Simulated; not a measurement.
Records of electronic-structure calculations.

**BiSb (model cell, started as rocksalt type): phonons and vibrational spectra**

It takes space group Fm-3m (No. 225, cubic). Conventional cell: a = 6.396 Å, b = 6.396 Å, c = 6.396 Å, α = 90.00°, β = 90.00°, γ = 90.00°. Nearest to Bi lie 6 Sb at 3.20 Å. Nearest to Sb lie 6 Bi at 3.20 Å. Farther neighbours are not listed.

```xyz
2
Lattice="0.0000 3.1979 3.1979 3.1979 0.0000 3.1979 3.1979 3.1979 0.0000" Properties=species:S:1:pos:R:3 pbc="T T T"
Bi    0.0000    0.0000    0.0000
Sb    3.1979    3.1979    3.1979
```

| Property | Result |
| --- | --- |
| method | DFT PBE, scalar-relativistic, plane waves, PAW |
| program | unnamed code |
| settings of one run | cutoff 420 eV, 12×12×12 k-mesh, 4×4×4 q-mesh, Methfessel-Paxton occupations, smearing width 0.15 eV |
| cost | 2 runs, 7.3 min in all on 4 threads of Arm Neoverse V2, shared host (the runs of this entry) |
| notes | The structure was built from a prototype and need not be the compound’s stable phase. The program’s warnings: eigensolver not converged and vibrations at or below zero. With no gap, or one that is small against the smearing, the frequencies hang on the k mesh and the smearing, most of all near Kohn anomalies. Spin-orbit coupling is left out, which can matter for the heavy elements here. A phonon run warned that its eigensolver left some bands unconverged in a pass. The starting cell was built on a prototype and not taken from a measurement, so the phase need not exist. These are harmonic frequencies at zero temperature: anharmonic shifts, linewidths and thermal expansion are left out. |
| space group (within 0.01 Å) | Fm-3m |
| volume per atom | 32.7 Å³ |
| electronic character | no gap on this mesh |
| highest optical mode at the zone centre (no LO-TO term) | -109 cm⁻¹ |
| lowest optical zone-centre mode | -109 cm⁻¹ |
| lowest mode on the q mesh (acoustic modes at Γ apart) | -109 cm⁻¹ |
| highest frequency on the path or at a solved wavevector | 126 cm⁻¹ |
| imaginary modes on the 4×4×4 q mesh | yes |

Modes are clearly imaginary (beyond 10i cm⁻¹) at 1 of the 8 irreducible wavevectors, most at Γ (109.3i cm⁻¹), so this structure is not a minimum of the energy. The optical modes at Γ form one degenerate level at -109 cm⁻¹ (negative means imaginary).

[Logs are printed without paths, hosts, clocks, repeated set-up lines and the standing remarks that a program may print on its own settings, such as how far it seeks lower states.]

[Hosts, paths, dates, database ids (printed as entryN), source tags and the programs' standing remarks are cut or masked in the printed files.]
